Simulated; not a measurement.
# The 1T-HfS2 bilayer (AA) under a gate, part 3 of 4

How does the 1T-HfS2 bilayer (AA) take up charge from its gate?

Plane-wave DFT, PBE-D3(BJ), built-in PAW (set soft_1); PAW set soft_1 (the session's first sound run).

So far. Step 6 (Gated layer, added electrons 6×10¹³ per cm²): Against the uncharged case this takes +5.04 V.

### Step 7. Gated layer, added electrons 10×10¹³ per cm²

The input, input.yaml:

```yaml
crystal:
  lattice:
    - [3.6117701412, 0.0, 0.0]
    - [-1.8058850706, 3.1278846949, 0.0]
    - [0.0, 0.0, 48.1097668274]
  atoms:
    - { symbol: S, position: [0.6666666667, 0.3333333333, 0.4094802636] }
    - { symbol: Hf, position: [0.0, 0.0, 0.4397887206] }
    - { symbol: S, position: [0.3333333333, 0.6666666667, 0.4700329164] }
    - { symbol: S, position: [0.6666666667, 0.3333333333, 0.5299670836] }
    - { symbol: Hf, position: [0.0, 0.0, 0.5602112794] }
    - { symbol: S, position: [0.3333333333, 0.6666666667, 0.5905197364] }
  periodic: [true, true, false]
  symmetry: { detect: true }
total_charge: -0.112972
kpoints:
  mp_grid: { grid: [48, 48, 1] }
  band_path:
    path: [[0, 0, 0], [0.5, 0, 0], [0.33333333, 0.33333333, 0], [0, 0, 0]]
    npoints: 16
hamiltonian:
  xc: pbe
  dispersion: d3bj
  pseudopotentials: { kind: paw, paw: { folder: soft_1 } }
scf:
  occupations: { method: fermi_dirac, width: 0.02585 }
  convergence: { dr2_threshold: 1.0e-10 }
output:
  forces: true
  eigenvalues: true
  write_potential: true
  write_density: true
  volumetric_format: npy
external_charges:
  - { charge: 0, barrier: 10, axis: 3, height: 31.91, sigma: 0.25 }
  - { charge: 0.112972, axis: 3, height: 33.41, sigma: 0.5 }
```

The run is started by

```bash
> dft run input.yaml --threads 4 --pin off --max-ram 16384MiB --backend cpu --events-out ev --progress --plain --runs-dir out
```

Numbers of over 12 decimals in the logs are rounded to 6 here.

The log of the run:

```text
[...]
Crystal: 6 atoms, lattice volume = 543.506 Å³
Basis set: ecut = 420 eV, 10481 PW (Γ), exchange–correlation on 50×50×648 points (8 copies of the dense FFT grid, shifted against one another)
Bands: 46, of which v1, the nominal top of the filled ones, is band 38 counted from 1 (37 counted from 0)
Symmetry: 6 space group operations
k-points: 217 of 2304 (time reversal used)
[...]
--- Band table (eV; the first three rows and the last of 217) ---
  k-point 0: bands = [... 34 lower, -2.8623, -2.8623, -2.6524, -2.6524, -0.7174, -0.7174, -0.5844, -0.5844, ... 4 higher]
  k-point 1: bands = [... 34 lower, -2.8977, -2.8768, -2.6897, -2.6668, -0.7122, -0.6999, -0.5782, -0.5664, ... 4 higher]
  k-point 2: bands = [... 34 lower, -2.9921, -2.9186, -2.7950, -2.7080, -0.7016, -0.6491, -0.5651, -0.5143, ... 4 higher]
  k-point 216: bands = [... 34 lower, -4.7244, -4.5505, -4.4979, -4.4031, 0.0255, 0.2032, 0.7323, 0.7391, ... 4 higher]
[key lines of the parts left out:]
SCF converged after 15 iterations
Free energy (F): -35063.913747 eV
Fermi energy:    -1.531724 eV
```

It took 4.9 min on 4 threads of Arm Neoverse V1, shared host; peak memory 3.3 GiB.

Running mean over a fixed 2.5 Å (it still follows the layers) of the planar mean; beyond a gate it holds the 10 eV model barrier. Table of electron's electrostatic potential energy less the Fermi level by z:

z (Å), electron's electrostatic potential energy less the Fermi level (eV) and a bar from the least value:
```
        4       5.23 ########################
        6       5.23 ########################
        8       5.23 ########################
       10       5.23 ########################
       12       5.23 ########################
       14       5.23 ########################
       16       5.23 ########################
       18       3.99 ######################
       20      -5.84 ###
       22      -7.30 
       24       0.62 ###############
       26      -6.97 #
       28      -6.64 #
       30       2.02 ##################
       32       5.76 #########################
       34       8.08 ##############################
       36       7.83 ##############################
       38       7.83 ##############################
       40       7.83 ##############################
       42       7.83 ##############################
       44       7.83 ##############################
```

Against the uncharged case this takes +7.92 V.

### Step 8. Gated layer, added electrons -1×10¹³ per cm²

input.yaml, as its differences from that of step 7:

```diff
@@ -14,3 +14,3 @@
   symmetry: { detect: true }
-total_charge: -0.112972
+total_charge: 0.011297
 kpoints:
@@ -35,2 +35,2 @@
   - { charge: 0, barrier: 10, axis: 3, height: 31.91, sigma: 0.25 }
-  - { charge: 0.112972, axis: 3, height: 33.41, sigma: 0.5 }
+  - { charge: -0.011297, axis: 3, height: 33.41, sigma: 0.5 }
```

The log of the run:

```text
[...]
Crystal: 6 atoms, lattice volume = 543.506 Å³
Basis set: ecut = 420 eV, 10481 PW (Γ), exchange–correlation on 50×50×648 points (8 copies of the dense FFT grid, shifted against one another)
Bands: 46, of which v1, the nominal top of the filled ones, is band 38 counted from 1 (37 counted from 0)
Symmetry: 6 space group operations
k-points: 217 of 2304 (time reversal used)
[...]
--- Band table (eV; the first three rows and the last of 217) ---
  k-point 0: bands = [... 34 lower, -6.7693, -6.7693, -6.6705, -6.6705, -4.6761, -4.6761, -4.6180, -4.6180, ... 4 higher]
  k-point 1: bands = [... 34 lower, -6.8045, -6.7845, -6.7078, -6.6846, -4.6701, -4.6583, -4.6116, -4.5999, ... 4 higher]
  k-point 2: bands = [... 34 lower, -6.8975, -6.8282, -6.8131, -6.7251, -4.6576, -4.6065, -4.5978, -4.5476, ... 4 higher]
  k-point 216: bands = [... 34 lower, -8.7093, -8.5276, -8.5036, -8.3884, -3.9349, -3.8153, -3.2139, -3.2057, ... 4 higher]
[key lines of the parts left out:]
SCF converged after 15 iterations
Free energy (F): -35063.643766 eV
Fermi energy:    -6.696825 eV
```

Run time: 5 min. Hardware: 4 threads; peak memory 3.4 GiB.

The electronic bands at the labelled points (eV, zero at the Fermi level):

```
  point  band 35  band 36  band 37  band 38  band 39  band 40  band 41  band 42
      Γ    -0.07    -0.07     0.03     0.03     2.02     2.02     2.08     2.08
halfway    -0.99    -0.86    -0.76    -0.40     1.59     1.66     3.31     3.37
      M    -1.62    -1.16    -1.04    -0.99     1.14     1.23     4.15     4.20
halfway    -2.08    -1.84    -1.53    -1.26     1.97     2.13     3.89     3.93
      K    -2.01    -1.83    -1.81    -1.69     2.76     2.88     3.48     3.49
halfway    -1.64    -1.58    -0.70    -0.56     2.30     2.43     2.56     2.75
      Γ    -0.07    -0.07     0.03     0.03     2.02     2.02     2.08     2.08
```

Against the uncharged case this takes -1.33 V.

### Step 9. Gated layer, added electrons -3×10¹³ per cm²

input.yaml, as its differences from that of step 8:

```diff
@@ -14,3 +14,3 @@
   symmetry: { detect: true }
-total_charge: 0.011297
+total_charge: 0.033892
 kpoints:
@@ -35,2 +35,2 @@
   - { charge: 0, barrier: 10, axis: 3, height: 31.91, sigma: 0.25 }
-  - { charge: -0.011297, axis: 3, height: 33.41, sigma: 0.5 }
+  - { charge: -0.033892, axis: 3, height: 33.41, sigma: 0.5 }
```

The log of the run:

```text
[...]
Crystal: 6 atoms, lattice volume = 543.506 Å³
Basis set: ecut = 420 eV, 10481 PW (Γ), exchange–correlation on 50×50×648 points (8 copies of the dense FFT grid, shifted against one another)
Bands: 46, of which v1, the nominal top of the filled ones, is band 38 counted from 1 (37 counted from 0)
Symmetry: 6 space group operations
k-points: 217 of 2304 (time reversal used)
[...]
--- Band table (eV; the first three rows and the last of 217) ---
  k-point 0: bands = [... 34 lower, -7.5310, -7.5310, -7.3997, -7.3997, -5.4439, -5.4439, -5.3377, -5.3377, ... 4 higher]
  k-point 1: bands = [... 34 lower, -7.5660, -7.5461, -7.4367, -7.4138, -5.4379, -5.4261, -5.3314, -5.3197, ... 4 higher]
  k-point 2: bands = [... 34 lower, -7.6563, -7.5893, -7.5410, -7.4547, -5.4251, -5.3742, -5.3178, -5.2675, ... 4 higher]
  k-point 216: bands = [... 34 lower, -9.4523, -9.2757, -9.2053, -9.1249, -4.6930, -4.5421, -3.9682, -3.9528, ... 4 higher]
[key lines of the parts left out:]
SCF converged after 14 iterations
Free energy (F): -35063.468165 eV
Fermi energy:    -7.496781 eV
```

Elapsed: 4.9 min, on 4 threads; peak memory 3.4 GiB.

Electronic bands along the path, in eV, zero at the Fermi level:

```
  point  band 35  band 36  band 37  band 38  band 39  band 40  band 41  band 42
      Γ    -0.03    -0.03     0.10     0.10     2.05     2.05     2.16     2.16
halfway    -0.95    -0.79    -0.71    -0.33     1.62     1.74     3.34     3.45
      M    -1.56    -1.11    -0.97    -0.93     1.18     1.31     4.18     4.28
halfway    -2.03    -1.77    -1.48    -1.19     2.02     2.20     3.92     3.97
      K    -1.96    -1.78    -1.71    -1.63     2.80     2.95     3.53     3.54
halfway    -1.60    -1.50    -0.66    -0.48     2.34     2.50     2.62     2.82
      Γ    -0.03    -0.03     0.10     0.10     2.05     2.05     2.16     2.16
```

Against the uncharged case this takes -2.91 V.

### Step 10. Gated layer, added electrons -6×10¹³ per cm²

input.yaml, as its differences from that of step 9:

```diff
@@ -14,3 +14,3 @@
   symmetry: { detect: true }
-total_charge: 0.033892
+total_charge: 0.067783
 kpoints:
@@ -30,2 +30,3 @@
   eigenvalues: true
+  dos: { projected: true, e_range: [-3, 3], de: 0.01 }
   write_potential: true
@@ -33,4 +34,5 @@
   volumetric_format: npy
+  elf: true
 external_charges:
   - { charge: 0, barrier: 10, axis: 3, height: 31.91, sigma: 0.25 }
-  - { charge: -0.033892, axis: 3, height: 33.41, sigma: 0.5 }
+  - { charge: -0.067783, axis: 3, height: 33.41, sigma: 0.5 }
```

The log of the run:

```text
[...]
Crystal: 6 atoms, lattice volume = 543.506 Å³
Basis set: ecut = 420 eV, 10481 PW (Γ), exchange–correlation on 50×50×648 points (8 copies of the dense FFT grid, shifted against one another)
Bands: 46, of which v1, the nominal top of the filled ones, is band 38 counted from 1 (37 counted from 0)
Symmetry: 6 space group operations
k-points: 217 of 2304 (time reversal used)
[...]
--- Band table (eV; the first three rows and the last of 217) ---
  k-point 0: bands = [... 34 lower, -8.6818, -8.6818, -8.4948, -8.4948, -6.5986, -6.5986, -6.4249, -6.4249, ... 4 higher]
  k-point 1: bands = [... 34 lower, -8.7161, -8.6967, -8.5316, -8.5090, -6.5925, -6.5807, -6.4186, -6.4069, ... 4 higher]
  k-point 2: bands = [... 34 lower, -8.7971, -8.7396, -8.6347, -8.5501, -6.5796, -6.5288, -6.4050, -6.3548, ... 4 higher]
  k-point 216: bands = [... 34 lower, -10.5864, -10.3999, -10.2527, -10.2282, -5.8407, -5.6328, -5.1099, -5.0875, ... 4 higher]
[key lines of the parts left out:]
SCF converged after 14 iterations
Free energy (F): -35063.143108 eV
Fermi energy:    -8.661411 eV
```

Wall time 5.1 min (4 threads); peak memory 3.4 GiB.

The density of states has structure finer than the step of the table below, so its rows give means over 0.1 eV, whole bins alone (the curve runs from -3 to 1.99 eV). Peaks (eV: height): -2.46: 14.7, -2.41: 15.4, -2.23: 25.5, -2.05: 11.9, -1.95: 9.28, -1.48: 8.49, -0.91: 9.12.

The density of states by energy, zero at the Fermi level; means over each step:

```
energy (eV)  density of states (states/eV a cell)
       -2.9                                  3.80
       -2.8                                  3.28
       -2.7                                  4.85
       -2.6                                  5.15
       -2.5                                  7.89
       -2.4                                  12.4
       -2.3                                  9.25
       -2.2                                  10.9
       -2.1                                  9.49
       -2.0                                  7.82
       -1.9                                  5.79
       -1.8                                  4.31
       -1.7                                  4.06
       -1.6                                  3.30
       -1.5                                  5.50
       -1.4                                  5.99
       -1.3                                  5.02
       -1.2                                  5.45
       -1.1                                  6.25
       -1.0                                  5.79
       -0.9                                  7.52
       -0.8                                  4.37
       -0.7                                  4.77
       -0.6                                  5.49
       -0.5                                  2.36
       -0.4                                  2.05
       -0.3                                  2.01
       -0.2                                  2.15
       -0.1                                  3.82
        0.0                                 0.435
        0.1                                 0.322
        0.2                                0.0359
        0.3                                     0
        0.4                                     0
        0.5                                     0
        0.6                                     0
        0.7                                     0
        0.8                                     0
        0.9                                     0
        1.0                                     0
        1.1                                     0
        1.2                                 0.538
        1.3                                  1.06
        1.4                                  1.61
        1.5                                  2.19
        1.6                                  2.29
        1.7                                  2.41
        1.8                                  2.55
        1.9                                  2.73
```

Against the uncharged case this takes -5.23 V.

### Step 11. Gated layer, added electrons -10×10¹³ per cm²

input.yaml, as its differences from that of step 10:

```diff
@@ -14,3 +14,3 @@
   symmetry: { detect: true }
-total_charge: 0.067783
+total_charge: 0.112972
 kpoints:
@@ -37,2 +37,2 @@
   - { charge: 0, barrier: 10, axis: 3, height: 31.91, sigma: 0.25 }
-  - { charge: -0.067783, axis: 3, height: 33.41, sigma: 0.5 }
+  - { charge: -0.112972, axis: 3, height: 33.41, sigma: 0.5 }
```

The log of the run:

```text
[...]
Crystal: 6 atoms, lattice volume = 543.506 Å³
Basis set: ecut = 420 eV, 10481 PW (Γ), exchange–correlation on 50×50×648 points (8 copies of the dense FFT grid, shifted against one another)
Bands: 46, of which v1, the nominal top of the filled ones, is band 38 counted from 1 (37 counted from 0)
Symmetry: 6 space group operations
k-points: 217 of 2304 (time reversal used)
[...]
k-point 0: bands = [... 34 lower, -10.2268, -10.2268, -9.9555, -9.9555, -8.1460, -8.1460, -7.8788, -7.8788, ... 4 higher]
  k-point 1: bands = [... 34 lower, -10.2585, -10.2416, -9.9920, -9.9698, -8.1399, -8.1281, -7.8725, -7.8608, ... 4 higher]
  k-point 2: bands = [... 34 lower, -10.3065, -10.2842, -10.0942, -10.0110, -8.1269, -8.0762, -7.8588, -7.8088, ... 4 higher]
  k-point 216: bands = [... 34 lower, -12.1162, -11.9019, -11.6937, -11.6491, -7.3836, -7.0879, -6.6463, -6.6187, ... 4 higher]
[key lines of the parts left out:]
SCF converged after 17 iterations
Free energy (F): -35062.596105 eV
Fermi energy:    -10.168141 eV
```

It took 5.5 min on 4 threads; peak memory 3.4 GiB; 22 min of CPU time.

The density of states has structure finer than the step of the table below, so its rows give means over 0.1 eV, whole bins alone (the curve runs from -3 to 1.99 eV). Peaks (eV: height): -2.49: 13.2, -2.41: 15.6, -2.22: 24.6, -1.99: 10.6, -1.90: 13.0, -1.48: 8.49, -0.83: 8.51.

Table of density of states by energy, zero at the Fermi level; means over each step:

energy (eV), density of states (states/eV a cell) and a bar:
```
     -2.9        4.1 #########
     -2.8        3.4 #######
     -2.7        5.3 ############
     -2.6        5.8 #############
     -2.5        8.3 ##################
     -2.4       11.6 #########################
     -2.3        7.7 #################
     -2.2       13.8 ##############################
     -2.1        7.0 ###############
     -2.0        8.4 ##################
     -1.9        7.3 ################
     -1.8        3.2 #######
     -1.7        5.4 ############
     -1.6        3.4 #######
     -1.5        5.4 ############
     -1.4        5.6 ############
     -1.3        5.0 ###########
     -1.2        5.5 ############
     -1.1        5.7 ############
     -1.0        5.3 ############
     -0.9        6.6 ##############
     -0.8        5.9 #############
     -0.7        4.8 ##########
     -0.6        5.3 ############
     -0.5        2.3 #####
     -0.4        2.1 #####
     -0.3        2.0 ####
     -0.2        2.1 #####
     -0.1        3.0 ######
      0.0        1.7 ####
      0.1        0.3 #
      0.2        0.2 
      0.3        0.0 
      0.4        0.0 
      0.5        0.0 
      0.6        0.0 
      0.7        0.0 
      0.8        0.0 
      0.9        0.0 
      1.0        0.0 
      1.1        0.0 
      1.2        0.9 ##
      1.3        1.1 ##
      1.4        1.1 ##
      1.5        2.1 #####
      1.6        2.3 #####
      1.7        2.4 #####
      1.8        2.6 ######
      1.9        2.8 ######
```

Against the uncharged case this takes -8.29 V.

### Step 12. The series together

This step: plane-wave DFT, PBE-D3(BJ), built-in PAW (set soft_1); charging by gates; PAW set soft_1.

The potential behind each gate is read from every run and counted from the uncharged case.

Voltage on the gate against the layer's Fermi level, from the uncharged case. Gate voltage against added electrons:

```
added electrons (10¹³ per cm²)  gate voltage (V)
                        -10.00             -8.29
                         -6.00             -5.23
                         -3.00             -2.91
                         -1.00             -1.33
                          0.00                 0
                          1.00              1.31
                          3.00              2.83
                          6.00              5.04
                         10.00              7.92
```

Charge step over voltage step between neighbouring densities. Total capacitance against added electrons:

```
added electrons (10¹³ per cm²)  total capacitance (µF/cm²)
                         -8.00                        2.09
                         -4.50                        2.07
                         -2.00                        2.04
                         -0.50                        1.20
                          0.50                        1.22
                          2.00                        2.12
                          4.50                        2.17
                          8.00                        2.22
```

Work function of the face away from the gate. Table of work function of the far face by added electrons:

```
added electrons (1e13 /cm²)  work function of the far face (eV)
                     -10.00                                6.29
                      -6.00                                6.34
                      -3.00                                6.34
                      -1.00                                6.31
                       0.00                                5.77
                       1.00                                5.24
                       3.00                                5.24
                       6.00                                5.24
                      10.00                                5.23
```

By hand: 10¹³ electrons per cm² are 0.001 e/Å², which by Gauss's law end a field of 0.181 V/Å. At 10×10¹³ holes per cm² the field towards a gate is 1.810 V/Å, which over the 5 Å from the outer atoms would drop 9.05 V; the run needs 8.29 V.

(Continued in part 4 of 4.)

[Logs are printed without paths, hosts, clocks, repeated set-up lines and the standing remarks that a program may print on its own settings, such as how far it seeks lower states.]

[Hosts, paths, dates, database ids (printed as entryN), source tags and the programs' standing remarks are cut or masked in the printed files.]

[Maps of the electrostatic potential energy from the program leave out the sawtooth potential of an applied field or a dipole correction, so their vacuum need not be flat; planar profiles and work functions include it.]

[The density of states shown here was stored with 400 of the rows of the run's finer table, so its peaks can read low, often by over a quarter, or be missed, and its means over a window can be off by a tenth or more.]
